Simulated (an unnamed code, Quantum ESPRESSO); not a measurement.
# Gate doping of 2H-WOS, 2 layers, AB stacking, part 7 of 9

Aim: where the induced charge goes and how the bands change when 2H-WOS, 2 layers, AB stacking is doped by a gate.

Quantum ESPRESSO 7.5; plane-wave DFT, PBEsol, GBRV ultrasoft pseudopotentials; geometry by the unnamed code with PAW datasets.

So far. Step 19 (Bands along a path: charge -0.0807 e against a gate): Along this path the valence top lies at Γ and the conduction bottom at K.

**21. Projected density of states**

Level of this step: projected DOS under the gate (Quantum ESPRESSO).

Projections on atomic orbitals tell which layers and orbitals hold the states near the zero of energy.

The input, pdos.in:

```
&projwfc
  prefix = 'g3'
  outdir = './out'
  filpdos = 'pdos'
  Emin = -1.286
  Emax = 4.714
  DeltaE = 0.04
  ngauss = 0
  degauss = 0.005
/
```

Started as:

```sh
OMP_NUM_THREADS=1 mpirun -n 4 projwfc.x -in pdos.in > pdos.out
```

What it wrote:

```text
[banner, memory and clock lines left out]
Program PROJWFC v.7.5 starts

          URL

     ./out/g3.save/

     IMPORTANT: XC functional enforced from input :
     Exchange-correlation= PBESOL
                           (   1   4  10   8   0   0   0)
     Any further DFT definition will be discarded
     Please, verify this is what you really want

     Adding charged plate to compensate the charge of the system - add_gatefield
     see PRB 89, 245406 (2014), works only for 2D systems perpendicular to z
                                i.e. 3rd lattice vector is (0,0,c)

        prefactor of the potential in [Ha a.u.]:    -0.018356
               position of the gate within cell:     0.18504
         ion-gate + gate-gate contribution to the total energy:   -23.546459
                         gate-gate contribution:     0.014624

        Adding potential to prevent charge spilling into region of the gate
        Potential is linearly increased and decreased within the first/last eopreg of block_size
        block_size =  0.12761 in units of unit cell length
        block_height =  2.00000 in Ry

     negative rho (up, down):  1.340E-01 0.000E+00

     Adding external electric field

     Computed dipole along edir(3) :
        Dipole               -0.9354 Ry au,         -2.3775 Debye
        Dipole field         -0.0072 Ry au,

        Potential amp.        0.8425 Ry
        Total length         58.6400 bohr

     Gaussian broadening (read from input): ngauss,degauss=   0    0.005000

     Calling projwave ....
     one sub-group per band group will be used

     linear algebra parallelized on   4 procs

  Problem Sizes
  natomwfc =           42
  nx       =           21
  nbnd     =           32
  nkstot   =           19
  npwx     =         1758
  nkb      =          114

     Atomic states used for projection
     (read from pseudopotential files):

     state #   1: atom   1 (S  ), wfc  1 (l=0 m= 1)
     state #   2: atom   1 (S  ), wfc  2 (l=1 m= 1)
     state #   3: atom   1 (S  ), wfc  2 (l=1 m= 2)
     state #   4: atom   1 (S  ), wfc  2 (l=1 m= 3)
     state #   5: atom   2 (W  ), wfc  1 (l=0 m= 1)
     state #   6: atom   2 (W  ), wfc  2 (l=1 m= 1)
     state #   7: atom   2 (W  ), wfc  2 (l=1 m= 2)
     state #   8: atom   2 (W  ), wfc  2 (l=1 m= 3)
     state #   9: atom   2 (W  ), wfc  3 (l=2 m= 1)
     state #  10: atom   2 (W  ), wfc  3 (l=2 m= 2)
     state #  11: atom   2 (W  ), wfc  3 (l=2 m= 3)
     state #  12: atom   2 (W  ), wfc  3 (l=2 m= 4)
     state #  13: atom   2 (W  ), wfc  3 (l=2 m= 5)
     state #  14: atom   2 (W  ), wfc  4 (l=0 m= 1)
     state #  15: atom   2 (W  ), wfc  5 (l=1 m= 1)
     state #  16: atom   2 (W  ), wfc  5 (l=1 m= 2)
     state #  17: atom   2 (W  ), wfc  5 (l=1 m= 3)
     state #  18: atom   3 (O  ), wfc  1 (l=0 m= 1)
     state #  19: atom   3 (O  ), wfc  2 (l=1 m= 1)
     state #  20: atom   3 (O  ), wfc  2 (l=1 m= 2)
     state #  21: atom   3 (O  ), wfc  2 (l=1 m= 3)
     state #  22: atom   4 (S  ), wfc  1 (l=0 m= 1)
     state #  23: atom   4 (S  ), wfc  2 (l=1 m= 1)
     state #  24: atom   4 (S  ), wfc  2 (l=1 m= 2)
     state #  25: atom   4 (S  ), wfc  2 (l=1 m= 3)
     state #  26: atom   5 (W  ), wfc  1 (l=0 m= 1)
     state #  27: atom   5 (W  ), wfc  2 (l=1 m= 1)
     state #  28: atom   5 (W  ), wfc  2 (l=1 m= 2)
     state #  29: atom   5 (W  ), wfc  2 (l=1 m= 3)
     state #  30: atom   5 (W  ), wfc  3 (l=2 m= 1)
     state #  31: atom   5 (W  ), wfc  3 (l=2 m= 2)
     state #  32: atom   5 (W  ), wfc  3 (l=2 m= 3)
     state #  33: atom   5 (W  ), wfc  3 (l=2 m= 4)
     state #  34: atom   5 (W  ), wfc  3 (l=2 m= 5)
     state #  35: atom   5 (W  ), wfc  4 (l=0 m= 1)
     state #  36: atom   5 (W  ), wfc  5 (l=1 m= 1)
     state #  37: atom   5 (W  ), wfc  5 (l=1 m= 2)
     state #  38: atom   5 (W  ), wfc  5 (l=1 m= 3)
     state #  39: atom   6 (O  ), wfc  1 (l=0 m= 1)
     state #  40: atom   6 (O  ), wfc  2 (l=1 m= 1)
     state #  41: atom   6 (O  ), wfc  2 (l=1 m= 2)
     state #  42: atom   6 (O  ), wfc  2 (l=1 m= 3)

[... projections of each state ...]
Lowdin Charges:

     Atom #   1: total charge =   5.6753, s =  1.5307,
     Atom #   1: total charge =   5.6753, p =  4.1446, pz=  1.5327, px=  1.3060, py=  1.3060,
     Atom #   1: total charge =   5.6753, d =  0.0000, dz2=  0.0000, dxz=  0.0000, dyz=  0.0000, dx2-y2=  0.0000, dxy=  0.0000,
     Atom #   2: total charge =  14.0152, s =  2.3570,
     Atom #   2: total charge =  14.0152, p =  7.1108, pz=  2.3703, px=  2.3703, py=  2.3703,
     Atom #   2: total charge =  14.0152, d =  4.5473, dz2=  1.0520, dxz=  0.7891, dyz=  0.7891, dx2-y2=  0.9585, dxy=  0.9585,
     Atom #   3: total charge =   6.2979, s =  1.6396,
     Atom #   3: total charge =   6.2979, p =  4.6583, pz=  1.6239, px=  1.5172, py=  1.5172,
     Atom #   3: total charge =   6.2979, d =  0.0000, dz2=  0.0000, dxz=  0.0000, dyz=  0.0000, dx2-y2=  0.0000, dxy=  0.0000,
     Atom #   4: total charge =   5.5786, s =  1.5404,
     Atom #   4: total charge =   5.5786, p =  4.0382, pz=  1.4700, px=  1.2841, py=  1.2841,
     Atom #   4: total charge =   5.5786, d =  0.0000, dz2=  0.0000, dxz=  0.0000, dyz=  0.0000, dx2-y2=  0.0000, dxy=  0.0000,
     Atom #   5: total charge =  13.9682, s =  2.3575,
     Atom #   5: total charge =  13.9682, p =  7.0724, pz=  2.3398, px=  2.3663, py=  2.3663,
     Atom #   5: total charge =  13.9682, d =  4.5382, dz2=  1.0387, dxz=  0.7955, dyz=  0.7955, dx2-y2=  0.9543, dxy=  0.9543,
     Atom #   6: total charge =   6.2977, s =  1.6402,
     Atom #   6: total charge =   6.2977, p =  4.6576, pz=  1.6260, px=  1.5158, py=  1.5158,
     Atom #   6: total charge =   6.2977, d =  0.0000, dz2=  0.0000, dxz=  0.0000, dyz=  0.0000, dx2-y2=  0.0000, dxy=  0.0000,
     Spilling Parameter:   0.0048
```

Read from the output:

```
spilling of the projection : 0.0048
```

Gaussian width 0.005 Ry; cut where the computed bands begin to run out. Density of states against energy, zero at the Fermi level; read off at these points:

```
energy (eV)  density of states (states/eV a cell)
      -2.90                                  8.40
      -2.88                                  8.83
      -2.80                                  6.40
      -2.70                                  5.09
      -2.60                                  4.82
      -2.50                                  3.06
      -2.40                                  1.56
      -2.30                                 0.416
      -2.20                                 0.691
      -2.10                                 0.360
      -2.00                                 0.633
      -1.90                                0.0467
      -1.80                                 0.230
      -1.70                                  1.36
      -1.60                                  1.76
      -1.50                                  3.95
      -1.40                                  3.58
      -1.36                                  4.52
      -1.30                                  2.80
      -1.20                                  1.76
      -1.10                                  2.10
      -1.00                                 0.541
      -0.90                               0.00714
      -0.80                                 0.147
      -0.70                                 0.620
      -0.60                                 0.466
      -0.50                                 0.386
      -0.40                               0.00759
      -0.30                                 0.331
      -0.20                                 0.491
      -0.10                                 0.154
       0.00                                 0.916
       0.10                                  3.22
       0.16                                  4.58
       0.20                                  4.11
       0.30                                  2.73
       0.40                                  3.42
       0.50                                  1.74
       0.60                                  1.72
       0.70                                  4.42
       0.72                                  4.90
       0.80                                  2.85
       0.90                                  1.73
       1.00                                  3.35
       1.10                                  2.09
       1.20                                  2.79
       1.30                                  5.37
       1.36                                  7.15
       1.40                                  6.74
       1.50                                  2.23
       1.60                                  2.20
       1.70                                  3.05
```

Projected DOS an atom over height of the atomic layer and energy from the Fermi level. Columns are the atomic layers from the bottom up.

Values in states/eV, 22 rows by 6 columns, each cell a mean:
```
0.22 0.91 0.22 0.16 0.65 0.06
0.71 3.21 0.50 0.07 0.22 0.03
0.40 2.18 0.33 0.04 0.07 0.02
0.50 1.67 0.27 0.01 0.02 0.00
0.64 2.02 0.49 0.01 0.01 0.00
0.36 1.20 0.21 0.00 0.01 0.00
0.73 1.81 0.26 0.00 0.01 0.00
0.83 1.84 0.28 0.00 0.01 0.00
0.05 0.14 0.02 0.01 0.08 0.06
0.00 0.01 0.00 0.02 0.15 0.10
0.00 0.00 0.00 0.03 0.22 0.13
0.00 0.00 0.00 0.02 0.22 0.12
0.00 0.00 0.00 0.04 0.32 0.12
0.00 0.00 0.00 0.22 1.29 0.34
0.00 0.00 0.00 0.40 2.38 0.87
0.01 0.12 0.10 0.15 1.19 0.51
0.01 0.10 0.08 0.01 0.07 0.04
0.02 0.25 0.16 0.02 0.00 0.01
0.01 0.15 0.10 0.13 0.13 0.04
0.05 0.44 0.18 1.06 0.79 0.23
0.28 1.69 0.51 1.53 0.94 0.27
0.30 2.03 0.82 2.12 0.89 0.81
```
Columns: height of the atomic layer (Å) from 11.5 to 19.9 (not evenly spaced); rows upwards: energy from the Fermi level (eV) from -3.00 to 1.72.

The atomic orbitals miss 0.5 % of the occupied states; for empty states the projections can miss much more.

On so few k points the sharp peaks and dips of the DOS are largely sampling.

(Part 7 of 9 ends here.)

[Logs are printed without paths, hosts, clocks, repeated set-up lines and the standing remarks that a program may print on its own settings, such as how far it seeks lower states.]

[Hosts, paths, dates, database ids (printed as entryN), source tags and the programs' standing remarks are cut or masked in the printed files.]

[Maps of the electrostatic potential energy from the unnamed code leave out the sawtooth potential of an applied field or a dipole correction, so their vacuum need not be flat; planar profiles and work functions include it.]
